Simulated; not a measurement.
# The 2H-WSSe bilayer (2H stacking) under a gate

Wanted: Fermi level and gate voltage of the 2H-WSSe bilayer (2H stacking) as it is charged.

Program: an electronic-structure code. Level of theory: plane-wave DFT, PBE-D3(BJ), built-in PAW. Results are calculated unless marked as measured.

### 1. The starting structure

The cell holds 6 atoms: 2 Se, 2 W and 2 S. Cell: a = 3.250 Å, b = 3.250 Å, c = 51.560 Å, α = 90.0°, β = 90.0°, γ = 120.0°. Regions: layer 1: 2H-WSSe, 3 atoms (1 Se, 1 W and 1 S); layer 2: 2H-WSSe, 3 atoms (1 Se, 1 W and 1 S). Vacuum lies along c.

### 2. Relaxing the slab

The starting cell is a guess, so the in-plane lattice and the atoms are relaxed first, with the slab cut off from its images along the normal.

Input file input.yaml:

```yaml
crystal:
  lattice:
    - [3.25, 0.0, 0.0]
    - [-1.625, 2.8145825623, 0.0]
    - [0.0, 0.0, 51.5596256159]
  atoms:
    - { symbol: Se, position: [0.3333333333, 0.6666666667, 0.400507175] }
    - { symbol: W, position: [0.0, 0.0, 0.4375656275] }
    - { symbol: S, position: [0.3333333333, 0.6666666667, 0.4704225936] }
    - { symbol: Se, position: [0.0, 0.0, 0.5295774064] }
    - { symbol: W, position: [0.3333333333, 0.6666666667, 0.5666358588] }
    - { symbol: S, position: [0.0, 0.0, 0.599492825] }
  periodic: [true, true, false]
kpoints:
  mp_grid: { grid: [12, 12, 1] }
hamiltonian:
  xc: pbe
  dispersion: d3bj
scf:
  occupations: { method: fermi_dirac, width: 0.05 }
  convergence: { dr2_threshold: 1.0e-09 }
relax:
  f_tol: 0.004
  max_steps: 90
  cell: {}
output:
  write_potential: true
  write_density: true
  volumetric_format: npy
```

Launch:

```
> dft run input.yaml --threads 4 --pin off --max-ram 16384MiB --backend cpu --events-out ev --progress --plain --runs-dir out
```

Numbers of over 12 decimals in the logs are rounded to 6 here.

What it wrote:

```text
Warning: relax.cell: scf.convergence.dr2_threshold = 1e-9 eV is looser than the 1.46180155347e-10 eV advised for a relaxation that steers and ends on the stress (1e-10 eV for each atom of the cell: 6, times the square of relax.cell.stress_2d_tol = 0.05 N/m over 20.3 Å (the atoms' height at the walk's start and 5 Å past either face), 2.468e-2 GPa, over a crystal's default 0.05). What an SCF threshold leaves in a stress goes as its square root, and in the free energy as the threshold itself, and one threshold admits the most on a small cell: [figures from the program's tests cut] Set scf.convergence.dr2_threshold to 1.46180155347e-10 eV or tighter. [rest of the remark cut]
Engine: dft, aarch64-unknown-linux-gnu
Pseudopotentials: kind: paw
Pseudopotential: Se, paw, valence charge 16, recommended cutoff 420 eV (normal), Se.paw
Pseudopotential: W, paw, valence charge 14, recommended cutoff 420 eV (normal), W.paw
Pseudopotential: S, paw, valence charge 6, recommended cutoff 420 eV (normal), S.paw
Functional definition: PBE
  parameter kappa = 0.804
  parameter beta = 0.066725
  exchange = pbe_x(kappa = kappa, mu = beta*pi^2/3)
  correlation = pbe_c(beta = beta)
Crystal: 6 atoms, lattice volume = 471.636 Å³
Basis set: ecut = 420 eV, 9425 PW (Γ), exchange–correlation on 48×48×720 points (8 copies of the dense FFT grid, shifted against one another)
Bands: 44, of which v1, the nominal top of the filled ones, is band 36 counted from 1 (35 counted from 0)
Symmetry: 6 space group operations
Space group: P3m1 (ITA 156), of the structure as read, at distance tolerance 7.8e-5 Å
k-points: 19 of 144 (time reversal used)
Non-local potential: Se, projectors of the file, l = 0: 2, l = 1: 2, l = 2: 3, l = 3: 1
Non-local potential: W, projectors of the file, l = 0: 3, l = 1: 2, l = 2: 2, l = 3: 1
Non-local potential: S, projectors of the file, l = 0: 2, l = 1: 2, l = 2: 2
PAW form: soft (Blöchl's): semilocal exchange-correlation on the pseudo side does not see the compensation charge
PAW one-centre angular grid: Se, 590 points (default); XC on 64 Gauss nodes
PAW one-centre angular grid: W, 590 points (default); XC on 64 Gauss nodes
PAW one-centre angular grid: S, 110 points (default); XC on 64 Gauss nodes
Initial density: superposition of atomic densities (neutral atoms: chi_scale 0, normalization atom), corrected by the library's trained network
Initial wavefunctions: pseudopotential atomic-orbital guess
Functional: x = pbe(κ = 0.804, μ = 0.219515), c = pbe(β = 0.066725)
SCF iter   1: F=—  HF=-33517.205468 eV  |F-HF|=—  |Δ(HF+E_count)|=         —  Δρ=3.16e-3  dr2=2.25e-1  ethr=1.77e-3  ⟨swp⟩=14.3  Hψ=4898  notcnv=0
preconditioner: auto → Resta (q_TF=auto, 1.995 Å⁻¹)  ε∞=2.7  [insulator: Δε(μ)=0.790 eV  Ē_g=7.770 eV  σ=0.050 eV  W_gap=1.00  n_scr=32 (ndim 8)  ℏωp=10.3 eV  f_vac=0.729  D(μ)=0.00/eV (n_scr^D=0)  ε∞_Penn≈2.7  vacuum switching on, ρ_ref=4.4e-3 e/Å³]
SCF iter   2: F=—  HF=-33517.243098 eV  |F-HF|=—  |Δ(HF+E_count)|=   3.76e-2  Δρ=3.65e-3  dr2=6.99e-1  ethr=3.12e-4  ⟨swp⟩=4.1  Hψ=1658  notcnv=0  defer=44  recentre
SCF iter   3: F=—  HF=-33517.195402 eV  |F-HF|=—  |Δ(HF+E_count)|=   4.77e-2  Δρ=1.82e-3  dr2=2.94e-2  ethr=3.12e-4  ⟨swp⟩=3.5  Hψ=1492  notcnv=0  defer=38
SCF iter   4: F=—  HF=-33517.199383 eV  |F-HF|=—  |Δ(HF+E_count)|=   3.98e-3  Δρ=6.90e-4  dr2=9.62e-3  ethr=4.08e-5  ⟨swp⟩=3.1  Hψ=1525  notcnv=0  defer=29
SCF iter   5: F=—  HF=-33517.198885 eV  |F-HF|=—  |Δ(HF+E_count)|=   4.98e-4  Δρ=2.48e-4  dr2=1.38e-3  ethr=1.34e-5  ⟨swp⟩=2.7  Hψ=1140  notcnv=0  defer=29
SCF iter   6: F=—  HF=-33517.198866 eV  |F-HF|=—  |Δ(HF+E_count)|=   1.92e-5  Δρ=1.59e-4  dr2=1.82e-4  ethr=1.92e-6  ⟨swp⟩=2.9  Hψ=1234  notcnv=0  defer=29
SCF iter   7: F=—  HF=-33517.198882 eV  |F-HF|=—  |Δ(HF+E_count)|=   1.64e-5  Δρ=8.49e-5  dr2=1.01e-4  ethr=2.52e-7  ⟨swp⟩=2.9  Hψ=1648  notcnv=0  defer=29
SCF iter   8: F=—  HF=-33517.198879 eV  |F-HF|=—  |Δ(HF+E_count)|=   3.70e-6  Δρ=3.31e-5  dr2=9.74e-6  ethr=1.40e-7  ⟨swp⟩=2.6  Hψ=1124  notcnv=0  defer=29
SCF iter   9: F=—  HF=-33517.198857 eV  |F-HF|=—  |Δ(HF+E_count)|=   2.16e-5  Δρ=1.96e-5  dr2=6.45e-6  ethr=1.35e-8  ⟨swp⟩=3.5  Hψ=1620  notcnv=0  defer=29
SCF iter  10: F=—  HF=-33517.198730 eV  |F-HF|=—  |Δ(HF+E_count)|=   1.27e-4  Δρ=6.26e-6  dr2=8.66e-7  ethr=8.96e-9  ⟨swp⟩=2.6  Hψ=1222  notcnv=0  defer=29
SCF iter  11: F=—  HF=-33517.198730 eV  |F-HF|=—  |Δ(HF+E_count)|=   2.38e-8  Δρ=2.66e-6  dr2=4.06e-8  ethr=1.20e-9  ⟨swp⟩=3.0  Hψ=1278  notcnv=0  defer=29
SCF iter  12: F=—  HF=-33517.198730 eV  |F-HF|=—  |Δ(HF+E_count)|=   5.48e-8  Δρ=8.16e-7  dr2=5.99e-9  ethr=5.64e-11  ⟨swp⟩=3.4  Hψ=1854  notcnv=0  defer=29
SCF iter  13: F=—  HF=-33517.198730 eV  |F-HF|=—  |Δ(HF+E_count)|=   8.32e-9  Δρ=3.60e-7  dr2=3.85e-9  ethr=8.32e-12  ⟨swp⟩=3.1  Hψ=1796  notcnv=0  defer=29
SCF iter  14: F=-33517.198730 eV  HF=-33517.198730 eV  |F-HF|=1.11e-9  |Δ(HF+E_count)|=   1.86e-9  Δρ=1.15e-7  dr2=2.35e-10  ethr=1.39e-12  ⟨swp⟩=11.6  Hψ=7194  notcnv=0
SCF 1 converged in 14 iterations: F = -33517.198730 eV  dr2 = 2.35e-10
  Residual-converged pass: ⟨swp⟩=1.1  Hψ=913  notcnv=0  max |occ|·‖R‖ = 7.0e-9 eV (tolerance 1.0e-8 eV)  dr2=2.35e-10  dr2_onsite=1.15e-11  max |Δocc| = 6.8e-14
  greatest PAW one-centre occupation: 1.000 electrons in one spin orbital (limit 2), on the Se atom at site 3 (counted from 0), in its partial waves of l = 2
relax step   1: F+E_penalty+E_count = -33517.19872989 eV  Δ(F+E_penalty+E_count) = +0.000e0 eV  max|allowed force component| = 2.706e0 eV/Å  Δτ_max = 0.0000 Å  P = -13.350 N/m  Ω = 471.636 Å³  fix = [c, alpha, beta]  reactions: c +0.000 N/m  (14 SCF iters, accepted)
Crystal: 6 atoms, lattice volume = 464.995 Å³
Basis set: ecut = 420 eV, 9233 PW (Γ), exchange–correlation on 48×48×720 points (8 copies of the dense FFT grid, shifted against one another)
Initial density: handed on by an earlier stage of this run
Initial wavefunctions: those handed on with the density
iter 1 solved again at ethr=6.86e-4 eV; its pass at ethr=3.10e-3 eV (dr2=4.94e-1 eV) is discarded
SCF iter   1: F=—  HF=-33518.298364 eV  |F-HF|=—  |Δ(HF+E_count)|=         —  Δρ=7.49e-3  dr2=5.03e-1  ethr=6.86e-4  ⟨swp⟩=2.1  Hψ=5644  notcnv=0
preconditioner: auto → Resta (q_TF=auto, 1.999 Å⁻¹)  ε∞=2.5  [insulator: Δε(μ)=1.043 eV  Ē_g=8.451 eV  σ=0.050 eV  W_gap=1.00  n_scr=32 (ndim 8)  ℏωp=10.3 eV  f_vac=0.738  D(μ)=0.00/eV (n_scr^D=0)  ε∞_Penn≈2.5  vacuum switching on, ρ_ref=5.2e-3 e/Å³]
SCF iter   2: F=—  HF=-33518.254699 eV  |F-HF|=—  |Δ(HF+E_count)|=   4.37e-2  Δρ=4.65e-3  dr2=2.72e-1  ethr=6.86e-4  ⟨swp⟩=3.8  Hψ=1665  notcnv=0
[...]
SCF iter   6: F=—  HF=-33518.271431 eV  |F-HF|=—  |Δ(HF+E_count)|=   2.83e-4  Δρ=3.11e-4  dr2=1.26e-3  ethr=1.80e-6  ⟨swp⟩=3.2  Hψ=1775  notcnv=0  defer=20
SCF iter   7: F=—  HF=-33518.271254 eV  |F-HF|=—  |Δ(HF+E_count)|=   1.77e-4  Δρ=1.87e-4  dr2=5.90e-4  ethr=1.75e-6  ⟨swp⟩=3.1  Hψ=1229  notcnv=0  defer=20
SCF iter   8: F=—  HF=-33518.271171 eV  |F-HF|=—  |Δ(HF+E_count)|=   8.37e-5  Δρ=6.79e-5  dr2=2.98e-5  ethr=8.19e-7  ⟨swp⟩=2.9  Hψ=1274  notcnv=0  defer=20
SCF iter   9: F=—  HF=-33518.271100 eV  |F-HF|=—  |Δ(HF+E_count)|=   7.09e-5  Δρ=1.45e-5  dr2=2.13e-6  ethr=4.14e-8  ⟨swp⟩=3.8  Hψ=1874  notcnv=0  defer=20
SCF iter  10: F=—  HF=-33518.270971 eV  |F-HF|=—  |Δ(HF+E_count)|=   1.29e-4  Δρ=9.57e-6  dr2=1.30e-6  ethr=2.95e-9  ⟨swp⟩=3.6  Hψ=1671  notcnv=0  defer=28
SCF iter  11: F=—  HF=-33518.270970 eV  |F-HF|=—  |Δ(HF+E_count)|=   1.28e-7  Δρ=3.26e-6  dr2=9.73e-8  ethr=1.80e-9  ⟨swp⟩=2.7  Hψ=1218  notcnv=0  defer=28
SCF iter  12: F=—  HF=-33518.270971 eV  |F-HF|=—  |Δ(HF+E_count)|=   6.45e-8  Δρ=9.14e-7  dr2=1.01e-8  ethr=1.35e-10  ⟨swp⟩=3.5  Hψ=1630  notcnv=0  defer=30
SCF iter  13: F=—  HF=-33518.270971 eV  |F-HF|=—  |Δ(HF+E_count)|=   5.47e-9  Δρ=5.96e-7  dr2=5.64e-9  ethr=1.40e-11  ⟨swp⟩=3.3  Hψ=1502  notcnv=0  defer=30
SCF iter  14: F=-33518.270971 eV  HF=-33518.270971 eV  |F-HF|=1.24e-10  |Δ(HF+E_count)|=  5.75e-10  Δρ=2.48e-7  dr2=7.85e-10  ethr=1.39e-12  ⟨swp⟩=11.5  Hψ=7038  notcnv=0
SCF 3 converged in 14 iterations: F = -33518.270971 eV  dr2 = 7.85e-10
relax step   3: F+E_penalty+E_count = -33518.27097055 eV  Δ(F+E_penalty+E_count) = -5.832e-2 eV  max|allowed force component| = 7.104e-2 eV/Å  Δτ_max = 0.1942 Å  P = +0.040 N/m  Ω = 461.478 Å³  energy of the carried Pulay correction = +3.732e-4 eV  fix = [c, alpha, beta]  reactions: c +0.000 N/m  (14 SCF iters, accepted)
[...]
relax step   4: F+E_penalty+E_count = -33518.27053311 eV  Δ(F+E_penalty+E_count) = +4.374e-4 eV  max|allowed force component| = 4.020e-2 eV/Å  Δτ_max = 0.0758 Å  P = +0.024 N/m  Ω = 462.750 Å³  energy of the carried Pulay correction = +3.260e-4 eV  fix = [c, alpha, beta]  (14 SCF iters, rejected (line search))
[...]
relax step   5: F+E_penalty+E_count = -33518.27240513 eV  Δ(F+E_penalty+E_count) = -1.435e-3 eV  max|allowed force component| = 4.858e-3 eV/Å  Δτ_max = 0.0271 Å  P = +0.044 N/m  Ω = 462.293 Å³  energy of the carried Pulay correction = +3.429e-4 eV  fix = [c, alpha, beta]  reactions: c +0.000 N/m  (12 SCF iters, accepted)
[...]
relax step   6: F+E_penalty+E_count = -33518.27246290 eV  Δ(F+E_penalty+E_count) = -5.777e-5 eV  max|allowed force component| = 2.986e-3 eV/Å  Δτ_max = 0.0090 Å  P = -0.011 N/m  Ω = 462.469 Å³  energy of the carried Pulay correction = +3.364e-4 eV  fix = [c, alpha, beta]  reactions: c -0.000 N/m  (11 SCF iters, accepted)
Initial wavefunctions: pseudopotential atomic-orbital guess (no wavefunctions were taken with the density)
iter 1 solved again at ethr=1.74e-7 eV; its pass at ethr=3.10e-3 eV (dr2=1.25e-4 eV) is discarded
SCF iter   1: F=—  HF=-33518.272228 eV  |F-HF|=—  |Δ(HF+E_count)|=         —  Δρ=1.57e-5  dr2=1.63e-7  ethr=1.74e-7  ⟨swp⟩=7.1  Hψ=9670  notcnv=0
preconditioner: auto → Resta (q_TF=auto, 2.001 Å⁻¹)  ε∞=2.5  [insulator: Δε(μ)=1.009 eV  Ē_g=8.571 eV  σ=0.050 eV  W_gap=1.00  n_scr=32 (ndim 8)  ℏωp=10.4 eV  f_vac=0.744  D(μ)=0.00/eV (n_scr^D=0)  ε∞_Penn≈2.5  vacuum switching on, ρ_ref=5.3e-3 e/Å³]
SCF iter   2: F=—  HF=-33518.272076 eV  |F-HF|=—  |Δ(HF+E_count)|=   1.52e-4  Δρ=8.05e-6  dr2=4.49e-8  ethr=2.27e-10  ⟨swp⟩=4.6  Hψ=2382  notcnv=0
SCF iter   3: F=—  HF=-33518.272076 eV  |F-HF|=—  |Δ(HF+E_count)|=   3.04e-8  Δρ=1.72e-6  dr2=4.74e-8  ethr=6.23e-11  ⟨swp⟩=3.1  Hψ=1760  notcnv=0
SCF iter   4: F=—  HF=-33518.272076 eV  |F-HF|=—  |Δ(HF+E_count)|=   3.18e-9  Δρ=8.24e-7  dr2=1.03e-8  ethr=6.23e-11  ⟨swp⟩=3.1  Hψ=1270  notcnv=0
SCF iter   5: F=-33518.272076 eV  HF=-33518.272076 eV  |F-HF|=6.91e-10  |Δ(HF+E_count)|=  2.76e-10  Δρ=3.61e-7  dr2=6.75e-10  ethr=1.39e-12  ⟨swp⟩=16.5  Hψ=8083  notcnv=0
SCF 7 converged in 5 iterations: F = -33518.272076 eV  dr2 = 6.75e-10
relax step   7: F+E_penalty+E_count = -33518.27207598 eV  Δ(F+E_penalty+E_count) = +3.869e-4 eV  max|allowed force component| = 2.928e-3 eV/Å  Δτ_max = 0.0000 Å  P = -0.006 N/m  Ω = 462.469 Å³  fix = [c, alpha, beta]  reactions: c -0.000 N/m  stress off target by 6.11e-3 N/m on what of the cell is left free  SCF on the basis re-selected at this cell (its energy is not comparable with the rows above)  (5 SCF iters)
basis re-selected at this cell: Δ(F+E_penalty+E_count) = +3.869e-4 eV, ΔP = +0.005 N/m vs the last step (what re-selecting the basis moved, of the pressure what is left beyond the Pulay correction that the steps carried, after the strain that the cell walked since its last selection, with what the two solves' SCF thresholds leave and, on support functions, any second-order correction that the steps lacked; it is no m [...]
SCF converged after 5 iterations
Free energy (F): -33518.272076 eV
Harris-Foulkes:  -33518.272076 eV  (|F-HF|=6.91e-10)
Internal energy: -33518.272074 eV  (E = F + TS)
E sigma→0 (E₀):  -33518.272075 eV
Entropy (-TS):   -0.000002 eV (-0.000 meV/atom)
Fermi energy:    -4.513479 eV
--- Per-component energies (eV) ---
  E_band       = -2284.516253
  E_kinetic    = 1356.262425
  E_local      = -478204.583502  (includes V_loc(G=0)·N_el)
  E_nonlocal   = -1132.740684
  E_hartree    = 238185.701420
  E_xc         = -938.876848
  E_vxc        = -852.059170  (∫ρ·V_xc dr)
  E_paw        = -22148.535247  (= ΣΔE_a)
  E_vpaw       = 177.207223  (= ΣTr[D̂ρ^β])
  E_aug_tail   = -0.001324  (compensation charges beyond the density's cutoff)
  E_ewald      = 229366.824214
  E_disp       = -2.322528  (pairwise vdW)
  E_smearing   = -0.000002  (= −TS)
  E_closure    = 0.000000  (closes the sum)
  Σ components = -33518.272076   (vs F -33518.272076, Δ=0.00e0)
--- Forces (eV/Å), atoms counted from 1 ---
  atom   1  Se     0.00000000    -0.00000000     0.00256548
  atom   2  W      0.00000000     0.00000000    -0.00156302
  atom   3  S      0.00000000     0.00000000    -0.00260134
  atom   4  Se     0.00000000     0.00000000     0.00292786
  atom   5  W     -0.00000000    -0.00000000     0.00120641
  atom   6  S      0.00000000     0.00000000    -0.00253620
  max |Σ_I F_I| component: 8.14e-7 eV/Å
--- 2D stress c σ (N/m, compression-positive) ---
       -0.006115       0.000000       0.000000
        0.000000      -0.006115       0.000000
        0.000000       0.000000      -0.000000
  P = ½ c Tr σ = -0.0061 N/m
--- Band table (eV; the first three rows and the last of 19) ---
  k-point 0: bands = [... 32 lower, -6.2861, -6.2861, -5.6723, -4.9819, -2.7659, -2.7659, -2.5018, -2.5018, ... 4 higher]
  k-point 1: bands = [... 32 lower, -6.4417, -6.3671, -5.6727, -5.1110, -2.9278, -2.8202, -2.7260, -2.4740, ... 4 higher]
  k-point 2: bands = [... 32 lower, -6.7112, -6.5329, -5.9617, -5.4592, -3.4941, -2.9657, -2.9566, -2.5573, ... 4 higher]
  k-point 18: bands = [... 32 lower, -7.9715, -7.4424, -5.7348, -5.0858, -3.8981, -3.2473, -2.8236, -1.9404, ... 4 higher]
  the weakly bound empty levels are not read free of the cell's end (no_gap_told)
--- Relaxed structure (6 steps of the walk, 5 accepted, 1 SCFs on fresh bases) ---
  F+E_penalty+E_count = -33518.27207598 eV   max|allowed force component| = 2.928e-3 eV/Å   (the final SCF, on the basis selected at the relaxed cell)
  cell:  # Å, volume = 462.4692 Å³
    - [3.218261, 0.0, 0]
    - [-1.609130, 2.787095, 0]
    - [0, 0, 51.5596256159]
  atoms:
    - { symbol: Se, position: [0.333333, 0.666667, 0.407999] }
    - { symbol: W, position: [0, -2.775557561562891e-17, 0.441334] }
    - { symbol: S, position: [0.333333, 0.666667, 0.471235] }
    - { symbol: Se, position: [0, -2.775557561562891e-17, 0.529020] }
    - { symbol: W, position: [0.333333, 0.666667, 0.562340] }
    - { symbol: S, position: [0, -2.775557561562891e-17, 0.592274] }
```

Elapsed: 95 s, on 4 threads of Arm Neoverse V1, shared host; peak memory 0.98 GiB.

Step by step:

```csv
step,energy less that of the first step (eV),largest force component (eV/Å),volume (Å³)
1,0.0000,2.7061,471.64
2,-1.0139,0.9361,464.99
3,-1.0722,0.0710,461.48
4,-1.0718,0.0402,462.75
5,-1.0737,0.0049,462.29
6,-1.0737,0.0030,462.47
7*,-1.0733,0.0029,462.47
```

Relaxation steps marked * repeat the geometry before them on a plane-wave basis chosen anew for their cell, so energy and pressure can jump there. Relaxation step 4 was tried and not accepted.

Forces are held to the 6 operations that the run works with; a distortion that breaks them can't arise in this run.

```csv
cell as run,before,after,change
a (Å),3.250,3.218,-1.0 %
b (Å),3.250,3.218,-1.0 %
```

The atoms that moved most (Å, along periodic axes as changes of fractional coordinates times the final cell, across vacuum about the mean position):

```csv
atom,dx,dy,dz,length
Se1,0.000,0.000,0.386,0.386
S6,0.000,0.000,-0.372,0.372
W5,0.000,0.000,-0.222,0.222
W2,0.000,0.000,0.194,0.194
S3,0.000,0.000,0.042,0.042
Se4,0.000,0.000,-0.029,0.029
```

Final coordinates:

```xyz
6
Lattice="3.2183 0.0000 0.0000 -1.6091 2.7871 0.0000 0.0000 0.0000 51.5596" Properties=species:S:1:pos:R:3
Se    0.0000    1.8581   21.0363
W     0.0000    0.0000   22.7550
S     0.0000    1.8581   24.2967
Se    0.0000    0.0000   27.2761
W     0.0000    1.8581   28.9940
S     0.0000    0.0000   30.5374
```

The lattice constant a goes from 3.250 to 3.218 Å.

[end of part 1 of 3]

[Logs are printed without paths, hosts, clocks, repeated set-up lines and the standing remarks that a program may print on its own settings, such as how far it seeks lower states.]

[Hosts, paths, dates, database ids (printed as entryN), source tags and the programs' standing remarks are cut or masked in the printed files.]

[Maps of the electrostatic potential energy from the program leave out the sawtooth potential of an applied field or a dipole correction, so their vacuum need not be flat; planar profiles and work functions include it.]
